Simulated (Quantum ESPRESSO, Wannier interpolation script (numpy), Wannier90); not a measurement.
# Berry curvature and Hall response of 1T MoBr2 monolayer, part 2 of 3

Wanted: a Wannier model of 1T MoBr2 monolayer with spin–orbit coupling, checked against the run, and its Hall response.

Quantum ESPRESSO and Wannier90; PBE, plane waves, spinors with spin–orbit coupling; Wannier interpolation.

So far. Step 3 (Relaxation): Over 6 geometries the lattice constant goes from 3.725 to 3.721 Å and the thickness between the outer atoms from 3.07 to 3.08 Å; the total force ends at 0.014 eV/Å. Step 4 (SCF on spinors): The run ends ferromagnetic, in the typed pattern.

## Step 8: Subspace and localisation

Level of this step: PBE plane-wave DFT on spinors with spin-orbit coupling, PseudoDojo norm-conserving fully relativistic potentials; Wannier functions (Wannier90).

Wannier90 first disentangles the subspace, then fixes the gauge.

Contents of w.win:

```
num_wann = 28
num_bands = 94
exclude_bands = 1-8
dis_win_max = 18.61
dis_froz_max = 3.4
dis_num_iter = 200
dis_conv_tol = 1e-7
dis_mix_ratio = 0.8
num_iter = 200
conv_tol = 1e-6
conv_window = 4
num_print_cycles = 50
guiding_centres = true
spinors = true
spn_formatted = true
write_u_matrices = true
begin projections
f=0.000000,0.000000,0.500000:s;d
f=0.333333,0.666667,0.595176:s;p
f=0.666667,0.333333,0.404824:s;p
end projections
begin unit_cell_cart
ang
 3.72128675 0.00000000 0.00000000
 -1.86064338 3.22272886 0.00000000
 0.00000000 0.00000000 16.16000000
end unit_cell_cart
begin atoms_frac
Mo 0.00000000 0.00000000 0.50000000
Br 0.33333333 0.66666667 0.59517616
Br 0.66666667 0.33333333 0.40482384
end atoms_frac
mp_grid = 4 4 1
begin kpoints
 0.0000000000 0.0000000000 0.0000000000
 0.0000000000 0.2500000000 0.0000000000
 0.0000000000 0.5000000000 0.0000000000
 ... (the rest of the uniform mesh)
end kpoints
```

The run is started by

```console
$ OMP_NUM_THREADS=1 mpirun -n 4 wannier90.x w > wannier90.out
```

What it wrote:

```text
[excerpt: banners, tables of k-points and intermediate centres left out]
                                    SYSTEM
                                    ------
                              Lattice Vectors (Ang)
                    a_1     3.721287   0.000000   0.000000
                    a_2    -1.860643   3.222729   0.000000
                    a_3     0.000000   0.000000  16.160000
                   Unit Cell Volume:     193.80200  (Ang^3)
                        Reciprocal-Space Vectors (Ang^-1)
                    b_1     1.688444   0.974824  -0.000000
                    b_2     0.000000   1.949648   0.000000
                    b_3     0.000000  -0.000000   0.388811
 *----------------------------------------------------------------------------*
 |   Site       Fractional Coordinate          Cartesian Coordinate (Ang)     |
 +----------------------------------------------------------------------------+
 | mo   1   0.00000   0.00000   0.50000   |    0.00000   0.00000   8.08000    |
 | br   1   0.33333   0.66667   0.59518   |   -0.00000   2.14849   9.61805    |
 | br   2   0.66667   0.33333   0.40482   |    1.86064   1.07424   6.54195    |
 *----------------------------------------------------------------------------*
                                ------------
                                K-POINT GRID
                                ------------
             Grid size =  4 x  4 x  1      Total points =   16
 *---------------------------------- MAIN ------------------------------------*
 |  Number of Wannier Functions               :                28             |
 |  Number of Objective Wannier Functions     :                28             |
[... cut ...]
[... further iterations ...]
    100    -0.893E-03     0.0361008919       39.5181842970       1.09  <-- CONV
    150    -0.483E-03     0.0433853540       39.4804814886       1.30  <-- CONV
    200    -0.636E-04     0.0127951004       39.4674649847       1.52  <-- CONV
 Final State
  WF centre and spread    1  (  0.000000,  0.000000, -8.080000 )     3.14829166
  WF centre and spread    2  (  0.000000,  0.000000,  8.080000 )     2.41301617
  WF centre and spread    3  ( -0.000000, -0.000000, -8.080000 )     1.39736988
  WF centre and spread    4  ( -0.000000,  0.000000,  8.080000 )     1.84340915
  WF centre and spread    5  ( -0.000000,  0.000000, -8.080000 )     1.42838020
  WF centre and spread    6  (  0.000000, -0.000000,  8.080000 )     1.53353468
  WF centre and spread    7  (  0.000000, -0.000000, -8.080000 )     1.42908203
  WF centre and spread    8  ( -0.000000,  0.000000,  8.080000 )     1.53623686
  WF centre and spread    9  (  0.000000, -0.000000, -8.080000 )     1.40795842
  WF centre and spread   10  (  0.000000, -0.000000,  8.080000 )     1.76789247
  WF centre and spread   11  ( -0.000000,  0.000000, -8.080000 )     1.40962104
  WF centre and spread   12  (  0.000000,  0.000000, -8.080000 )     1.59745848
  WF centre and spread   13  ( -0.068953,  2.101812, -7.007368 )     1.25270674
  WF centre and spread   14  ( -0.015921,  2.139063, -7.014599 )     1.16056558
  WF centre and spread   15  ( -0.367440,  1.914851, -6.302965 )     1.15325307
  WF centre and spread   16  ( -0.396577,  1.902553, -6.360470 )     1.13925078
  WF centre and spread   17  (  0.438138,  1.947586, -6.432853 )     1.14646003
  WF centre and spread   18  (  0.421933,  1.928463, -6.390051 )     1.14038998
  WF centre and spread   19  (  0.001280,  2.631587, -6.436407 )     1.14562567
  WF centre and spread   20  ( -0.008673,  2.624143, -6.389157 )     1.13935512
  WF centre and spread   21  (  1.929597,  1.120918,  7.007368 )     1.25270664
  WF centre and spread   22  (  1.876564,  1.083666,  7.014599 )     1.16056556
  WF centre and spread   23  (  2.228083,  1.307879,  6.302964 )     1.15325316
  WF centre and spread   24  (  2.257220,  1.320175,  6.360470 )     1.13925075
  WF centre and spread   25  (  1.422505,  1.275142,  6.432853 )     1.14646005
  WF centre and spread   26  (  1.438710,  1.294266,  6.390051 )     1.14038996
  WF centre and spread   27  (  1.859364,  0.591142,  6.436408 )     1.14562568
  WF centre and spread   28  (  1.869317,  0.598586,  6.389157 )     1.13935510
  Sum of centres and spreads ( 14.885147, 25.781831,-16.160000 )    39.46746493
         Spreads (Ang^2)       Omega I      =    34.447592683
        ================       Omega D      =     0.013321888
                               Omega OD     =     5.006550414
    Final Spread (Ang^2)       Omega Total  =    39.467464985
 Writing checkpoint file w.chk... done
 *---------------------------------------------------------------------------*
 |                               PLOTTING                                    |
 *---------------------------------------------------------------------------*
 *===========================================================================*
 *===========================================================================*
 All done: wannier90 exiting
```

Numbers from this step:

| Quantity | Value |
| --- | --- |
| gauge-invariant spread | 34.45 Å² |
| diagonal spread | 0.01332 Å² |
| off-diagonal spread | 5.007 Å² |
| total spread | 39.47 Å² |

## Step 9: Check of the interpolation

Before any sum the model is held against the path.

Contents of w.win:

```
(the same file with)
geninterp = true
```

The run is started by

```console
$ OMP_NUM_THREADS=1 postw90.x w > geninterp.out
```

What it wrote:

```text
[excerpt: banners, tables of k-points and intermediate centres left out]
                                    SYSTEM
                                    ------
                              Lattice Vectors (Ang)
                    a_1     3.721287   0.000000   0.000000
                    a_2    -1.860643   3.222729   0.000000
                    a_3     0.000000   0.000000  16.160000
                   Unit Cell Volume:     193.80200  (Ang^3)
                        Reciprocal-Space Vectors (Ang^-1)
                    b_1     1.688444   0.974824  -0.000000
                    b_2     0.000000   1.949648   0.000000
                    b_3     0.000000  -0.000000   0.388811
 *----------------------------------------------------------------------------*
 |   Site       Fractional Coordinate          Cartesian Coordinate (Ang)     |
 +----------------------------------------------------------------------------+
 | mo   1   0.00000   0.00000   0.50000   |    0.00000   0.00000   8.08000    |
 | br   1   0.33333   0.66667   0.59518   |   -0.00000   2.14849   9.61805    |
 | br   2   0.66667   0.33333   0.40482   |    1.86064   1.07424   6.54195    |
 *----------------------------------------------------------------------------*
 *-------------------------------- POSTW90 -----------------------------------*
 |  Number of Wannier Functions               :                28             |
 |  Number of electrons per state             :                 1             |
 |  Scissor shift applied to conduction bands :             0.000             |
 |  Number of valence bands                   :       not defined             |
 |  Fermi energy (eV)                         :             0.000             |
 |  Output verbosity (1=low, 5=high)          :                 1             |
[... cut ...]
 *----------------------------------------------------------------------------*
 *----------------------------------------------------------------------------*
 *------------------------Generic Band Interpolation--------------------------*
 |  Compute Properties at given k-points      :                 T             |
 |  Calculate band gradients                  :                 F             |
 |  Write data into a single file             :                 T             |
 *----------------------------------------------------------------------------*
 *---------------------------------- K-MESH ----------------------------------*
 +----------------------------------------------------------------------------+
 |                    Distance to Nearest-Neighbour Shells                    |
 |                    ------------------------------------                    |
 |          Shell             Distance (Ang^-1)          Multiplicity         |
 |          -----             -----------------          ------------         |
 +----------------------------------------------------------------------------+
 | The b-vectors are chosen automatically                                     |
 | The following shells are used:                       1,  2                 |
 +----------------------------------------------------------------------------+
 |                        Shell   # Nearest-Neighbours                        |
 |                        -----   --------------------                        |
 |                          1               2                                 |
 |                          2               6                                 |
 +----------------------------------------------------------------------------+
 | Completeness relation is fully satisfied [Eq. (B1), PRB 56, 12847 (1997)]  |
 +----------------------------------------------------------------------------+
 |                  b_k Vectors (Ang^-1) and Weights (Ang^2)                  |
 |                  ----------------------------------------                  |
 |            No.         b_k(x)      b_k(y)      b_k(z)        w_b           |
 |            ---        --------------------------------     --------        |
 +----------------------------------------------------------------------------+
 |                           b_k Directions (Ang^-1)                          |
 |                           -----------------------                          |
 |            No.           x           y           z                         |
 |            ---        --------------------------------                     |
 +----------------------------------------------------------------------------+
 Reading restart information from file w.chk :
 written on   at 23:54:56 ... done
 *---------------------------------------------------------------------------*
 |                      Generic Band Interpolation routines                  |
 *---------------------------------------------------------------------------*
 |                                All done.                                  |
 *---------------------------------------------------------------------------*
 *===========================================================================*
 *===========================================================================*
 All done: postw90 exiting
```

Wannier model against the run's bands. The electronic bands at the labelled points (eV, zero at the Fermi level; # counts the bands kept):

```tsv
point	#11	#12	#13	#14	#15	#16	#17	#18
Γ	-1.58	-1.57	-1.27	-0.29	-0.28	0.07	1.03	1.16
halfway	-1.83	-0.88	-0.71	-0.58	0.54	0.69	0.74	1.11
M	-2.15	-1.02	-0.58	-0.33	1.07	1.31	1.40	1.82
halfway	-1.60	-0.62	-0.51	-0.37	0.94	1.08	1.16	1.69
K	-1.08	-0.77	-0.64	0.52	0.61	0.73	1.26	1.28
halfway	-1.43	-1.19	-0.49	-0.07	0.00	0.82	1.01	1.12
Γ	-1.58	-1.57	-1.27	-0.29	-0.28	0.07	1.03	1.16
```

The same for DFT:

```tsv
point	#11	#12	#13	#14	#15	#16	#17	#18
Γ	-1.58	-1.57	-1.27	-0.29	-0.28	0.07	1.03	1.16
M	-2.15	-1.02	-0.58	-0.33	1.07	1.31	1.40	1.82
K	-1.09	-0.77	-0.63	0.49	0.61	0.73	1.26	1.27
Γ	-1.58	-1.57	-1.27	-0.29	-0.28	0.07	1.03	1.16
```

This step gave:

| Item | Value |
| --- | --- |
| miss along the path near the Fermi energy, r.m.s. | 0.0172 eV |
| miss along the path near the Fermi energy, largest | 0.0834 eV |

## Step 10: Hall conductivity by postw90

postw90 sums the same curvature point by point at zero temperature, here on a coarse mesh as a check of size and sign.

Contents of w.win:

```
(the same file with)
berry = true
berry_task = ahc
berry_kmesh = 48 48 1
berry_curv_adpt_kmesh = 3
berry_curv_adpt_kmesh_thresh = 200
fermi_energy_min = 0.2592
fermi_energy_max = 2.2592
fermi_energy_step = 0.1
```

The run is started by

```console
$ OMP_NUM_THREADS=1 mpirun -n 4 postw90.x w > ahc.out
```

What it wrote:

```text
[excerpt: banners, tables of k-points and intermediate centres left out]
                                    SYSTEM
                                    ------
                              Lattice Vectors (Ang)
                    a_1     3.721287   0.000000   0.000000
                    a_2    -1.860643   3.222729   0.000000
                    a_3     0.000000   0.000000  16.160000
                   Unit Cell Volume:     193.80200  (Ang^3)
                        Reciprocal-Space Vectors (Ang^-1)
                    b_1     1.688444   0.974824  -0.000000
                    b_2     0.000000   1.949648   0.000000
                    b_3     0.000000  -0.000000   0.388811
 *----------------------------------------------------------------------------*
 |   Site       Fractional Coordinate          Cartesian Coordinate (Ang)     |
 +----------------------------------------------------------------------------+
 | mo   1   0.00000   0.00000   0.50000   |    0.00000   0.00000   8.08000    |
 | br   1   0.33333   0.66667   0.59518   |   -0.00000   2.14849   9.61805    |
 | br   2   0.66667   0.33333   0.40482   |    1.86064   1.07424   6.54195    |
 *----------------------------------------------------------------------------*
 *-------------------------------- POSTW90 -----------------------------------*
 |  Number of Wannier Functions               :                28             |
 |  Number of electrons per state             :                 1             |
 |  Scissor shift applied to conduction bands :             0.000             |
 |  Number of valence bands                   :       not defined             |
 |  Fermi energy     :      21 steps from    0.259 to    2.259 eV             |
 |  Output verbosity (1=low, 5=high)          :                 1             |
[... cut ...]
 ==========    -0.0020    -0.0585   183.6620
 Fermi energy (ev):    1.2592
  Points triggering refinement:    4( 0.17%)
 AHC (S/cm)       x          y          z
 ==========    -0.0053    -0.0724    73.1476
 Fermi energy (ev):    1.3592
  Points triggering refinement:    0( 0.00%)
 AHC (S/cm)       x          y          z
 ==========     0.0047    -0.0052    24.1840
 Fermi energy (ev):    1.4592
  Points triggering refinement:    0( 0.00%)
 AHC (S/cm)       x          y          z
 ==========    -0.0045    -0.0489   -19.4456
 Fermi energy (ev):    1.5592
  Points triggering refinement:    0( 0.00%)
 AHC (S/cm)       x          y          z
 ==========    -0.0589    -0.0323   -41.4356
 Fermi energy (ev):    1.6592
  Points triggering refinement:    0( 0.00%)
 AHC (S/cm)       x          y          z
 ==========    -0.0265    -0.0862   -57.6517
 Fermi energy (ev):    1.7592
  Points triggering refinement:    0( 0.00%)
 AHC (S/cm)       x          y          z
 ==========    -0.0280    -0.0895   -37.9624
 Fermi energy (ev):    1.8592
  Points triggering refinement:    2( 0.09%)
 AHC (S/cm)       x          y          z
 ==========    -0.0579    -0.1380   -23.8808
 Fermi energy (ev):    1.9592
  Points triggering refinement:    4( 0.17%)
 AHC (S/cm)       x          y          z
 ==========     0.1256    -0.0555  -156.1358
 Fermi energy (ev):    2.0592
  Points triggering refinement:    0( 0.00%)
 AHC (S/cm)       x          y          z
 ==========     0.1996     0.1359  -141.8254
 Fermi energy (ev):    2.1592
  Points triggering refinement:   12( 0.52%)
 AHC (S/cm)       x          y          z
 ==========    -0.2327     0.0467   227.4730
 Fermi energy (ev):    2.2592
  Points triggering refinement:    0( 0.00%)
 AHC (S/cm)       x          y          z
 ==========    -0.0035    -0.0274  -208.0212
 *===========================================================================*
 *===========================================================================*
 All done: postw90 exiting
```

T = 0 K, mesh [48, 48, 1]. Anomalous Hall conductivity, xy against shift of the Fermi energy, zero at the Fermi energy typed for the model:

```tsv
shift of the Fermi energy (eV)	anomalous Hall conductivity, xy (e²/h)
-1.000	-0.015
-0.900	0.067
-0.800	0.24
-0.700	0.494
-0.600	0.99
-0.500	0.378
-0.400	-0.017
-0.300	0.005
-0.200	0.167
-0.100	0.766
0.000	0.305
0.100	0.101
0.200	-0.081
0.300	-0.173
0.400	-0.241
0.500	-0.159
0.600	-0.1
0.700	-0.651
0.800	-0.591
0.900	0.949
1.000	-0.868
```

The scan is centred on the Fermi energy typed for the model. At zero temperature and on this coarse mesh it is a rough check: at zero shift it gives 0.305 against 0.346 from the script's dense sum.

(Part 2 of 3 ends here.)

[Logs and program files are shortened in this print: banners, set-up blocks, solver, clock and traceback lines can be left out without a mark of their own.]

[Logs are printed without paths, hosts, clocks, repeated set-up lines and the standing remarks that a program may print on its own settings, such as how far it seeks lower states.]

[Hosts, paths, dates, database ids (printed as entryN), source tags and the programs' standing remarks are cut or masked in the printed files.]

[Where a cell is said to come from a database of computed structures, the database is the Materials Project.]

[Lattice constants of own cells that a recipe calls measured were typed without a cited source.]

[This study's Quantum ESPRESSO runs used version 7.5.]
